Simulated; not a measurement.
## YC (built on the sites of a database entry of ScC): phonons and vibrational spectra

Task: relax YC (built on the sites of a database entry of ScC), then find its harmonic phonons.

Program: an electronic-structure code. Level of theory: DFT PBEsol, scalar-relativistic, plane waves, PseudoDojo norm-conserving pseudopotentials. Results are calculated unless marked as measured.

This is a report of a sequence of runs, with most program output left out.

The structure was built from a prototype and need not be the compound's stable phase.

## Step 1: The structure

It takes space group Fm-3m (No. 225, cubic). The conventional cell has a = 5.090 Å, b = 5.090 Å, c = 5.090 Å, α = 90.00°, β = 90.00°, γ = 90.00°. Nearest to Y lie 6 C at 2.54 Å. Nearest to C lie 6 Y at 2.54 Å. Farther neighbours are not listed.

Structure file:

```
Y C
1.0
     0.00000    2.54487    2.54487
     2.54487    0.00000    2.54487
     2.54487    2.54487    0.00000
Y C
1 1
Direct
  0.00000 0.00000 0.00000
  0.50000 0.50000 0.50000
```

## Step 2: Bringing the structure to rest

The cell and atoms are relaxed, since residual forces and stress would shift the frequencies.

Contents of input.yaml:

```yaml
crystal:
  lattice:
    - [0.0, 2.54487, 2.54487]
    - [2.54487, 0.0, 2.54487]
    - [2.54487, 2.54487, 0.0]
  atoms:
    - { symbol: "Y", position: [0.0, 0.0, 0.0] }
    - { symbol: C, position: [0.5, 0.5, 0.5] }
kpoints:
  mp_grid: { grid: [12, 12, 12] }
hamiltonian:
  xc: pbesol
  pseudopotentials: { kind: nc, accuracy: standard }
scf:
  occupations: { method: gaussian, width: 0.1 }
output:
  forces: true
  stress: true
  eigenvalues: true
  write_density: true
  write_potential: true
  elf: true
  volumetric_format: npy
relax:
  adjacent_minimum: "off"
  f_tol: 0.005
  max_steps: 80
  cell: { stress_tol: 0.05 }
```

Started as:

```
$ dft run input.yaml --threads 4 --pin off --max-ram 7168MiB --backend cpu --events-out ev --progress --plain --runs-dir out
```

The job ended after 30 s (4 threads of Arm Neoverse N1, shared host; peak memory 0.43 GiB).

Relaxation path:

```csv
step,energy less that of the first step (eV),largest force component (eV/Å),pressure (GPa),volume (Å³)
1,0.0000,0.0000,-4.18,32.96
2,0.0151,0.0000,6.90,30.41
3,-0.0148,0.0000,-0.31,31.95
4,-0.0149,0.0000,0.02,31.87
5*,-0.0146,0.0000,0.00,31.87
```

Relaxation steps marked * repeat the geometry before them on a plane-wave basis chosen anew for their cell, so energy and pressure can jump there. Relaxation step 2 was tried and not accepted.

Forces are held to the 48 operations that the run works with; a distortion that breaks them can't arise in this run.

```csv
"conventional cell, symmetrised",before,after,change
a (Å),5.090,5.033,-1.1 %
b (Å),5.090,5.033,-1.1 %
c (Å),5.090,5.033,-1.1 %
volume (Å³/atom),16.48,15.94,-3.3 %
```

Final coordinates:

```xyz
2
Lattice="0.0000 2.5165 2.5165 2.5165 0.0000 2.5165 2.5165 2.5165 0.0000" Properties=species:S:1:pos:R:3 pbc="T T T"
Y     0.0000    0.0000    0.0000
C     2.5165    2.5165    2.5165
```

Numbers from this step:

```yaml
pressure: 0.002234 GPa
volume_per_atom: 15.94 Å³
gap_on_the_k_mesh: 0 eV
```

Valence density in the ac plane of the conventional cell at fractional y = 0.000, with atoms of Y and C within 0.2 Å of it. It is the smooth field of the valence electrons, not physical close to the nuclei.

Values in e/Å³, 14 rows by 14 columns, each cell a mean:
```
1.8 3.0 1.2 0.3 0.4 0.9 1.5 1.4 1.2 0.6 0.3 0.6 2.4 2.6
2.7 1.7 0.5 0.2 0.3 0.5 0.9 1.0 0.7 0.4 0.2 0.3 1.1 2.4
0.7 0.4 0.2 0.1 0.2 0.3 0.4 0.4 0.3 0.2 0.1 0.1 0.3 0.6
0.3 0.3 0.2 0.1 0.1 0.2 0.3 0.4 0.3 0.2 0.1 0.1 0.2 0.3
0.6 0.5 0.3 0.2 0.2 0.5 1.2 1.5 0.9 0.3 0.2 0.2 0.4 0.6
1.4 1.0 0.5 0.3 0.4 1.7 3.0 2.9 2.5 0.9 0.3 0.3 0.7 1.2
1.0 1.4 0.6 0.3 0.7 2.7 1.8 0.7 2.9 1.5 0.4 0.4 1.0 1.4
1.4 1.2 0.6 0.3 0.6 2.4 2.6 1.8 3.0 1.2 0.3 0.4 0.9 1.5
1.0 0.7 0.4 0.2 0.3 1.1 2.4 2.7 1.7 0.5 0.2 0.3 0.5 0.9
0.4 0.3 0.2 0.1 0.1 0.3 0.6 0.7 0.4 0.2 0.1 0.2 0.3 0.4
0.4 0.3 0.2 0.1 0.1 0.2 0.3 0.3 0.3 0.2 0.1 0.1 0.2 0.3
1.5 0.9 0.3 0.2 0.2 0.4 0.6 0.6 0.5 0.3 0.2 0.2 0.5 1.2
2.9 2.5 0.9 0.3 0.3 0.7 1.2 1.4 1.0 0.5 0.3 0.4 1.7 3.0
0.7 2.9 1.5 0.4 0.4 1.0 1.4 1.0 1.4 0.6 0.3 0.7 2.7 1.8
```
Columns run along a (5.0 Å), rows up along c (5.0 Å), edges of the conventional cell, whose origin can differ from the input's. Atoms in or near the plane, at fractional coordinates: Y at (0.00, 0.00), Y at (0.50, 0.50), C at (0.50, 0.00), C at (0.00, 0.50).

ELF in the ac plane of the conventional cell at fractional y = 0.000, with atoms of Y and C within 0.2 Å of it. It is the smooth field of the valence electrons, not physical close to the nuclei.

Values, 14 rows by 14 columns, each cell a mean:
```
0.38 0.79 0.65 0.25 0.56 0.77 0.44 0.30 0.69 0.73 0.33 0.42 0.81 0.54
0.83 0.75 0.38 0.17 0.51 0.76 0.77 0.76 0.79 0.67 0.29 0.22 0.61 0.81
0.47 0.31 0.13 0.13 0.34 0.51 0.56 0.57 0.54 0.43 0.20 0.10 0.22 0.42
0.34 0.31 0.25 0.17 0.13 0.17 0.25 0.28 0.21 0.14 0.13 0.20 0.29 0.33
0.73 0.71 0.58 0.25 0.13 0.38 0.65 0.70 0.54 0.23 0.14 0.43 0.67 0.73
0.59 0.76 0.71 0.31 0.31 0.75 0.79 0.70 0.81 0.54 0.21 0.54 0.79 0.69
0.12 0.59 0.73 0.34 0.47 0.83 0.38 0.15 0.70 0.70 0.28 0.57 0.76 0.30
0.30 0.69 0.73 0.33 0.42 0.81 0.54 0.38 0.79 0.65 0.25 0.56 0.77 0.44
0.76 0.79 0.67 0.29 0.22 0.61 0.81 0.83 0.75 0.38 0.17 0.51 0.76 0.77
0.57 0.54 0.43 0.20 0.10 0.22 0.42 0.47 0.31 0.13 0.13 0.34 0.51 0.56
0.28 0.21 0.14 0.13 0.20 0.29 0.33 0.34 0.31 0.25 0.17 0.13 0.17 0.25
0.70 0.54 0.23 0.14 0.43 0.67 0.73 0.73 0.71 0.58 0.25 0.13 0.38 0.65
0.70 0.81 0.54 0.21 0.54 0.79 0.69 0.59 0.76 0.71 0.31 0.31 0.75 0.79
0.15 0.70 0.70 0.28 0.57 0.76 0.30 0.12 0.59 0.73 0.34 0.47 0.83 0.38
```
Columns run along a (5.0 Å), rows up along c (5.0 Å), edges of the conventional cell, whose origin can differ from the input's. Atoms in or near the plane, at fractional coordinates: Y at (0.00, 0.00), Y at (0.50, 0.50), C at (0.50, 0.00), C at (0.00, 0.50).

Electrostatic potential energy in the ac plane of the conventional cell at fractional y = 0.000, with atoms of Y and C within 0.2 Å of it. With pseudopotentials it is smooth inside the atoms' cores, unlike the true potential.

Values in eV, 14 rows by 14 columns, each cell a mean:
```
-121  -77  -14    6   10   -1  -39  -52  -17    8    9   -1  -41 -111
 -51  -25   -1    9   12    9   -1   -5    5   12   11    5  -12  -41
  -3    2    8   11   13   12   10    9   11   13   12   10    5   -1
   9   10   12   12   11    9    6    5    7   10   12   12   11    9
   6   10   13   12    8   -1  -14  -19   -7    4   10   13   12    8
 -25   -4   10   10    2  -25  -77  -91  -48   -7    7   11    5  -17
 -69  -25    6    9   -3  -51 -121 -125  -91  -19    5    9   -5  -52
 -52  -17    8    9   -1  -41 -111 -121  -77  -14    6   10   -1  -39
  -5    5   12   11    5  -12  -41  -51  -25   -1    9   12    9   -1
   9   11   13   12   10    5   -1   -3    2    8   11   13   12   10
   5    7   10   12   12   11    9    9   10   12   12   11    9    6
 -19   -7    4   10   13   12    8    6   10   13   12    8   -1  -14
 -91  -48   -7    7   11    5  -17  -25   -4   10   10    2  -25  -77
-125  -91  -19    5    9   -5  -52  -69  -25    6    9   -3  -51 -121
```
Columns run along a (5.0 Å; values clipped at the 3rd and 97th percentile), rows up along c (5.0 Å), edges of the conventional cell, whose origin can differ from the input's. Atoms in or near the plane, at fractional coordinates: Y at (0.00, 0.00), Y at (0.50, 0.50), C at (0.50, 0.00), C at (0.00, 0.50).

In this step the volume went from 16.48 to 15.94 Å³/atom.

## Step 3: Relaxing to small forces for the phonons

Phonons need a cell at rest on their own settings, so the relaxation is repeated with tight tolerances on forces and stress, using the mesh and the filling of the phonon run that follows.

input.yaml, the sections that differ from step 2:

```yaml
crystal:
  lattice:
    - [0.0, 2.5164772049, 2.5164772049]
    - [2.5164772049, 0.0, 2.5164772049]
    - [2.5164772049, 2.5164772049, 0.0]
  atoms:
    - { symbol: "Y", position: [0.0, 0.0, 0.0] }
    - { symbol: C, position: [0.5, 0.5, 0.5] }
scf:
  occupations: { method: methfessel_paxton, width: 0.15 }
output:
  forces: true
  stress: true
  eigenvalues: true
relax:
  adjacent_minimum: "off"
  f_tol: 0.001
  max_steps: 60
  cell: { stress_tol: 0.01 }
# kpoints, hamiltonian: as in step 2
```

The job ended after 20 s (4 threads; peak memory 0.42 GiB; 43 s of CPU time).

Little changed from the start: no atom moved by 0.005 Å and no cell edge by 0.1 %.

Numbers from this step:

| Item | Value |
| --- | --- |
| pressure | 1.20e-4 GPa |
| volume per atom | 15.93 Å³ |

The forces vanish by symmetry and the pressure is 0.000 GPa, within the tolerances set. The cell now holds 15.93 Å³/atom.

## Step 4: Zone-centre response

The zone centre comes first: it holds the modes that light can see, as far as symmetry allows. No field response is asked, since the mesh shows no gap.

input.yaml, the sections that differ from step 3:

```yaml
crystal:
  lattice:
    - [0.0, 2.516373615, 2.516373615]
    - [2.516373615, 0.0, 2.516373615]
    - [2.516373615, 2.516373615, 0.0]
  atoms:
    - { symbol: "Y", position: [0.0, 0.0, 0.0] }
    - { symbol: C, position: [0.5, 0.5, 0.5] }
output:
  eigenvalues: true
phonons:
  method: dfpt
# kpoints, hamiltonian, scf: as in step 3
# relax: removed
```

It took 40 s on 4 threads; peak memory 0.85 GiB.

This step gave:

```
sum-rule residual before enforcement                    : 2.27e-4 eV/Å²
point group                                             : m-3m
highest optical mode at the zone centre (no LO-TO term) : 358 cm⁻¹
lowest optical zone-centre mode                         : 358 cm⁻¹
```

Patterns of degenerate modes are one choice out of their space. Modes at Γ, with each element's share of the kinetic energy:

| mode | frequency (cm⁻¹) | symmetry | Y % | C % |
| --- | --- | --- | --- | --- |
| 1 | 0.0 | acoustic | 88 | 12 |
| 2 | 0.0 | acoustic | 88 | 12 |
| 3 | 0.0 | acoustic | 88 | 12 |
| 4 | 358.0 | T1u | 12 | 88 |
| 5 | 358.0 | T1u | 12 | 88 |
| 6 | 358.0 | T1u | 12 | 88 |

Displacements in mode 5 (358.0 cm⁻¹), the largest set to 1:
```
Y1   0.00  0.00 -0.14
C2   0.00  0.00  1.00
```

Before it was imposed, the acoustic sum rule was missed by 2.3e-4 eV/Å². Small misses are needed for a sound result but don't prove that mesh and cutoff are converged. The lowest optical mode is real, 358 cm⁻¹.

## Step 5: Response at finite wavevector

Stability and thermal properties need the whole zone. Linear response on a 4×4×4 q mesh gives force constants as far as a supercell of that size would.

input.yaml: that of step 4 with these lines changed.

```diff
@@ -19 +19,8 @@
   method: dfpt
+  qmesh: [4, 4, 4]
+  temperatures: { t_max: 1000, t_step: 50 }
+  qpath:
+    path:
+      - [[0.0, 0.0, 0.0], [0.5, 0.0, 0.5], [0.625, 0.25, 0.625]]
+      - [[0.375, 0.375, 0.75], [0.0, 0.0, 0.0], [0.5, 0.5, 0.5], [0.5, 0.25, 0.75], [0.5, 0.0, 0.5]]
+    npoints: 10
```

It took 11 min on 4 threads; peak memory 4.6 GiB; 35 min of CPU time.

This step gave:

* sum-rule residual before enforcement: 2.34e-4 eV/Å²
* lowest frequency on the path: 0 cm⁻¹
* highest frequency on the path or at a solved wavevector: 455.7 cm⁻¹
* mean frequency: 247 cm⁻¹
* Debye temperature (second moment): 492 K
* logarithmic mean frequency: 226.5 cm⁻¹
* lowest mode on the q mesh (acoustic modes at Γ apart): 104.1 cm⁻¹
* zero-point energy per atom: 45.93 meV
* heat capacity at 300 K: 21.95 J/(mol atoms K)
* vibrational entropy at 300 K: 24.46 J/(mol atoms K)

Frequencies (cm⁻¹) solved at each irreducible wavevector; negative means imaginary. Frequencies by wavevector, by row:

| q in reciprocal lattice units | star | mode 1 | mode 2 | mode 3 | mode 4 | mode 5 | mode 6 |
| --- | --- | --- | --- | --- | --- | --- | --- |
| 0 0 0 | 1 | 0 | 0 | 0 | 358 | 358 | 358 |
| 0 0 0.25 | 8 | 106.9 | 106.9 | 167.4 | 276.6 | 276.6 | 359.8 |
| 0 0 -0.5 | 4 | 159.7 | 159.7 | 214 | 323.9 | 323.9 | 455.7 |
| 0 0.25 0.25 | 6 | 104.1 | 104.1 | 180.7 | 336.2 | 336.2 | 336.7 |
| 0 0.25 -0.5 | 24 | 145.6 | 170.4 | 213.3 | 295.4 | 297.8 | 403.1 |
| 0 0.25 -0.25 | 12 | 151.4 | 162 | 195.7 | 265.3 | 339.8 | 402.7 |
| 0 -0.5 -0.5 | 3 | 120.5 | 120.5 | 233.4 | 317.4 | 317.4 | 392.4 |
| 0.25 -0.5 -0.25 | 6 | 158.5 | 194.3 | 194.3 | 266.3 | 348.1 | 348.1 |

Interpolated from a 4×4×4 q mesh. Phonon branches along the path, in cm⁻¹:

```
    point  branch 1  branch 2  branch 3  branch 4  branch 5  branch 6
        Γ         0         0         0       358       358       358
  halfway       104       104       181       336       336       337
        X       120       120       233       317       317       392
  halfway       125       144       229       305       305       389
        U       140       180       214       284       311       380
jump to K       140       180       214       284       311       380
  halfway       120       132       183       249       320       381
        Γ         0         0         0       358       358       358
  halfway       107       107       167       277       277       360
        L       160       160       214       324       324       456
  halfway       158       174       210       288       330       406
        W       158       194       194       266       348       348
  halfway       145       146       224       286       311       385
        X       120       120       233       317       317       392
```

Tetrahedra on a 24×24×24 mesh, mean over bins of 5 cm-1. Interpolated from a 4×4×4 q mesh. Phonon density of states against wavenumber; read off at these points:

```
wavenumber (cm⁻¹)  phonon density of states (1/cm⁻¹/cell)
                2                                  1.0e-5
               12                                  1.6e-4
               28                                  6.8e-4
               38                                 0.00107
               52                                 0.00169
               62                                  0.0022
               78                                 0.00308
               88                                 0.00381
              102                                 0.00546
              112                                 0.00734
              128                                  0.0208
              138                                  0.0243
              152                                  0.0505
              158                                  0.0639
              162                                  0.0214
              172                                  0.0207
              188                                  0.0146
              198                                  0.0215
              208                                  0.0388
              212                                  0.0377
              222                                 0.00797
              238                                       0
              248                                  2.0e-5
              262                                 0.00774
              272                                  0.0316
              288                                  0.0220
              298                                  0.0153
              308                                  0.0260
              322                                  0.0373
              332                                  0.0193
              348                                  0.0120
              358                                 0.00546
              372                                  0.0098
              382                                  0.0153
              392                                  0.0271
              398                                  0.0193
              408                                  0.0106
              422                                 0.00502
              432                                 0.00328
              448                                 0.00141
              458                                       0
```

[end of part 1 of 2]

[Logs are printed without paths, hosts, clocks, repeated set-up lines and the standing remarks that a program may print on its own settings, such as how far it seeks lower states.]

[Hosts, paths, dates, database ids (printed as entryN), source tags and the programs' standing remarks are cut or masked in the printed files.]
